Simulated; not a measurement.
# Band gap of Ge2H (hydrogen-terminated (111) film, 4 layers) from density functionals to GW, part 2 of 2

What gap does each level of theory give for Ge2H (hydrogen-terminated (111) film, 4 layers), and in what time?

Density functionals, hybrids and G0W0, plane waves, PAW. Known limits of the many-body steps: finite bands, screening cutoff and k mesh; no spin-orbit coupling in G0W0.

So far. Step 3 (PBEsol+SOC on the 6×6×1 mesh): Over mesh and listed points the gap is 0.615 eV, direct, at k = Γ. PBEsol+SOC against PBEsol: 0.615 − 0.711 = −0.096 eV, with the same mesh, set of files (read in its fully relativistic form for the spin-orbit run) and cutoff, and both edges at the same k points.

**5. G0W0@PBEsol, 6×6×1 mesh, 764 empty bands, screening to 75 eV, PAW set soft_1 files**

G0W0 replaces the xc potential by a self-energy built once from the orbitals of the start. Levels are corrected in the window of bands that the input names, at points of the mesh.

This step: G0W0 on PBEsol, plane waves, PAW; PAW set soft_1.

Input file input.yaml:

```yaml
crystal:
  lattice:
    - [4.000810168, 0.0, 0.0]
    - [-2.000405084, 3.4648032412, 0.0]
    - [0.0, 0.0, 37.4]
  atoms:
    - { symbol: Ge, position: [0.3333333333, 0.6666666667, 0.4465588869] }
    - { symbol: Ge, position: [0.0, 0.0, 0.4674390571] }
    - { symbol: Ge, position: [0.0, 0.0, 0.5325609429] }
    - { symbol: Ge, position: [0.6666666667, 0.3333333333, 0.5534411131] }
    - { symbol: H, position: [0.3333333333, 0.6666666667, 0.405070777] }
    - { symbol: H, position: [0.6666666667, 0.3333333333, 0.594929223] }
  periodic: [true, true, false]
kpoints:
  mp_grid: { grid: [6, 6, 1] }
hamiltonian:
  xc: pbesol
  pseudopotentials: { kind: paw, paw: { folder: soft_1 }, xc_functional: pbe }
scf:
  occupations: { method: fixed }
  convergence: { dr2_threshold: 1.0e-10 }
gw:
  n_empty_bands: 764
  ecut_chi: 75.0
  qp_bands: [v2, c2]
  qp_kpoints: band_edges
  screening: { model: contour_deformation }
```

Started as:

```bash
$ dft run input.yaml --threads 3 --pin off --max-ram 92160MiB --backend cuda --events-out ev --progress --plain --runs-dir out --devices 1 --max-vram 13GiB
```

Numbers of over 12 decimals in the logs are rounded to 6 here.

The program printed:

```text
GPUs: using 1 of 1 available (devices: 1).
[...]
GPU FFT provider: cuFFT
GPU libraries: cuBLAS 13.8.2, cuFFT 12.4.0, cuSOLVER 12.3.4
Crystal: 6 atoms, lattice volume = 518.440 Å³
Basis set: ecut = 420 eV, 10229 PW (Γ)
Bands: 35, of which v1, the nominal top of the filled ones, is band 29 counted from 1 (28 counted from 0)
Symmetry: 12 space group operations
[...]
k-points: 7 of 36
[...]
2    28     -6.4705   -15.2572     1.7619   -12.9680  0.6983    -7.0192    -6.9978  root
[...]
3    28     -6.7357   -15.1359     1.8168   -12.7983  0.6959    -7.2775    -7.2565  root
     3    29     -6.0255   -15.1410     1.3611   -13.3769  0.7029    -6.4398    -6.4285  root
     3    30     -3.1638    -7.6666    -3.5146   -11.4611  0.7225    -2.8792    -2.8838  root
     3    31     -2.9949    -8.8446    -3.5078   -12.7727  0.7205    -2.5622    -2.5747  root
[key lines of the parts left out:]
SCF converged after 10 iterations
Free energy (F): -17044.704455 eV
Fermi energy:    -4.542166 eV
```

Elapsed: 61 s, on 1 × NVIDIA H100 80GB HBM3 (shared by 6 runs) with 3 threads of AMD EPYC 7R13 (Zen 3), shared host; peak memory 3 GiB; 85 s of CPU time.

This step gave:

```yaml
bands_summed: 793
plane_waves_in_the_screening_matrix: 755
g0w0_gap_over_the_corrected_points: 1.515 eV
k_of_the_valence_top: 0, 0, 0
k_of_the_conduction_bottom: 0, 0, 0
starting_gap_on_the_mesh: 0.7109 eV
z_at_the_valence_top: 0.7160
z_at_the_conduction_bottom: 0.7223
least_direct_g0w0_gap_over_the_corrected_points: 1.515 eV
```

Over 4 of 7 irreducible mesh points the G0W0 gap is 1.515 eV, direct, at k = Γ. The PBEsol gap of this run on the mesh is 0.711 eV. The two states that bound the G0W0 gap lie that far apart at the start, so the correction of the gap is 1.515 − 0.711 = +0.804 eV. The program marks 1 of the 16 corrected levels as in doubt (Σc rises), neither edge state among them.

**6. All levels together**

Each gap is the least one over the points named; times are wall times on shared hosts, not benchmarks. A G0W0 time includes the run's own self-consistent start. Runs with listed points see these and the mesh alone, so an edge that moves elsewhere is missed. Rows marked * are further runs, not shown as steps, whose inputs differ from the G0W0 step on the same start in the columns given; solver thresholds can differ too.

| level | mesh | files, cutoff | bands summed, screening | points | gap (eV) | valence top | conduction bottom | least direct gap (eV) | time |
| --- | --- | --- | --- | --- | --- | --- | --- | --- | --- |
| PBEsol | 6×6×1 | soft_1 PAW, 420 eV | - | mesh and path | 0.711 | Γ | Γ | 0.711 | 18 s |
| PBEsol+SOC | 6×6×1 | soft_1 PAW, 420 eV | - | mesh and listed points | 0.615 | Γ | Γ | 0.615 | 12 s |
| HSE06 | 6×6×1 | soft_1 PAW, 420 eV | - | mesh and listed points | 1.438 | Γ | Γ | 1.438 | 54 s |
| G0W0@PBEsol* | 6×6×1 | soft_1 PAW, 420 eV | 338, 41 eV | 4 of 7 irreducible mesh points | 1.404 | Γ | Γ | 1.404 | 25 s |
| G0W0@PBEsol | 6×6×1 | soft_1 PAW, 420 eV | 793, 75 eV | 4 of 7 irreducible mesh points | 1.515 | Γ | Γ | 1.515 | 61 s |

**7. Outcome**

```
PBEsol, over mesh and path                                          : 0.711 eV
PBEsol+SOC, over mesh and listed points                             : 0.615 eV
HSE06, over mesh and listed points                                  : 1.438 eV
G0W0@PBEsol (793 bands, 6×6×1), over 4 of 7 irreducible mesh points : 1.515 eV
known limits                                                        : finite bands, screening cutoff and k mesh; no spin-orbit coupling in G0W0
```

The rows run from 0.615 eV (PBEsol+SOC) to 1.515 eV (G0W0@PBEsol (793 bands, 6×6×1)). They differ in bands and screening cutoff of G0W0 and the points over which the gap was sought as well as in level, so only pairs that share these are like for like. PBEsol+SOC against PBEsol: 0.615 − 0.711 = −0.096 eV, with the same mesh, set of files (read in its fully relativistic form for the spin-orbit run) and cutoff, and both edges at the same k points. The spin-orbit run sees mesh and listed points alone, so its gap is an upper bound: the coupling can move an edge off these points, and the change over the zone, its sign included where it is small, is not known. HSE06 against PBEsol: 1.438 − 0.711 = +0.727 eV, with the same mesh, files and cutoff, and both edges at the same k points. G0W0@PBEsol (793 bands, 6×6×1) moves the gap of its own start on the mesh by 1.515 − 0.711 = +0.804 eV, between the same two levels. Both edges that PBEsol shows over mesh and path lie at k points where levels were corrected. Levels at other points were not corrected, so a lower G0W0 gap elsewhere in the zone is not ruled out. What spin-orbit coupling does to the G0W0 levels was not computed, so no sum with the G0W0 gap is formed. For G0W0@PBEsol: from 338 bands and 41 eV to 793 bands and 75 eV the gap moves by 1.515 − 1.404 = +0.111 eV; bands and screening cutoff rise together, so their parts are not told apart. Two runs can't test a law of convergence, so the limit is not known. For G0W0@PBEsol (793 bands, 6×6×1): the program marks 1 of the 16 corrected levels as in doubt (Σc rises), neither edge state among them. The G0W0 runs are scalar-relativistic. No pair of G0W0 runs that differ in the mesh alone is shown (6×6×1 is a supercell whose nearest images lie 24 Å apart), so the error from the mesh is not known here. G0W0 is shown with one set of atomic data (soft_1 PAW), so the error from the files is not known here.

[Paths, hosts, dates, memory and timing lines, banners, echoed tables and standing remarks are left out of the program output.]

[Logs are printed without paths, hosts, clocks, repeated set-up lines and the standing remarks that a program may print on its own settings, such as how far it seeks lower states.]

[Runs of the session that timed out or met a known fault of the program may be left out.]

[Cells called generated may have been cut or substituted from an entry of the Crystallography Open Database or the Materials Project.]

[Hosts, paths, dates, database ids (printed as entryN), source tags and the programs' standing remarks are cut or masked in the printed files.]
